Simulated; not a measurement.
**TaGePt in the AlB2 type: Migdal–Eliashberg transition temperature**

Symmetry: P-6m2, No. 187, hexagonal system. The conventional cell has a = 4.375 Å, b = 4.375 Å, c = 2.928 Å, α = 90.00°, β = 90.00°, γ = 120.00°. Ta has 6 Pt at 2.92 Å and 6 Ge at 2.92 Å and 2 Ta at 2.93 Å nearest. Nearest to Ge lie 3 Pt at 2.53 Å and 6 Ta at 2.92 Å and 2 Ge at 2.93 Å. Pt has 3 Ge at 2.53 Å and 6 Ta at 2.92 Å and 2 Pt at 2.93 Å nearest. Farther neighbours are not listed.

* method: DFT PBE, scalar-relativistic, plane waves, PAW; PAW set soft_1
* program: unnamed code
* settings of one run: cutoff 420 eV, 9×9×9 k-mesh, Methfessel-Paxton occupations, smearing width 0.2 eV, 12×12×16 scattering mesh, 3×3×3 q-mesh, PAW set soft 1
* cost: 9 runs, 35 min in all on 4 threads of Arm Neoverse V1, shared host (the runs of this entry)
* notes: The structure was built from a prototype and need not be the compound’s stable phase. The resistivity is not converged: the component that moves most changes by 41 % between the two finest meshes at 300 K. No spin–orbit coupling, which matters for Pt and Ta. The structure is a hand-built model. By the run’s own test λ is not converged in the fine mesh: it moves by 13 % between the two finest. The run’s transport test calls it not converged in the mesh; ρ(300 K) moves by 41 % in the component that moves most. In 1 of the runs shown, the last among them, the self-energy step met imaginary modes and the program fell back to plain Fourier phonons, a sign of a lattice near an instability that the q mesh may not hold. The compound is a prototype filled by a generator; whether it can be made, and whether it orders so, was not tested. μ* is a typed number, phonons are harmonic, and spin fluctuations are left out; at μ* = 0.13 McMillan’s formula turns 1 % in λ into about 1.5 % in Tc.
* meshes: q 3×3×3, k 9×9×9, scattering 12×12×16
* coupling constant λ: 1.13
* log mean phonon energy ħω_log: 8.18 meV
* Allen–Dynes Tc at μ* = 0.1: 8.54 K
* Allen–Dynes Tc at μ* = 0.13: 7.43 K
* anisotropic Eliashberg Tc at μ* = 0.1: 8.28 K
* anisotropic Eliashberg Tc at μ* = 0.13: 7.12 K

In the last run (PBE, q 3×3×3, k 9×9×9, scattering 12×12×16), with λ = 1.1 and ħω_log = 8.18 meV, Tc at μ* = 0.13 is 6.9 K by McMillan's formula, 7.4 K by Allen and Dynes's and 7.1 K by the anisotropic Eliashberg equations. Raising μ* from 0.10 to 0.16 lowers the Allen–Dynes value from 8.5 to 6.4 K.

[Hosts, paths, dates, database ids (printed as entryN), source tags and the programs' standing remarks are cut or masked in the printed files.]
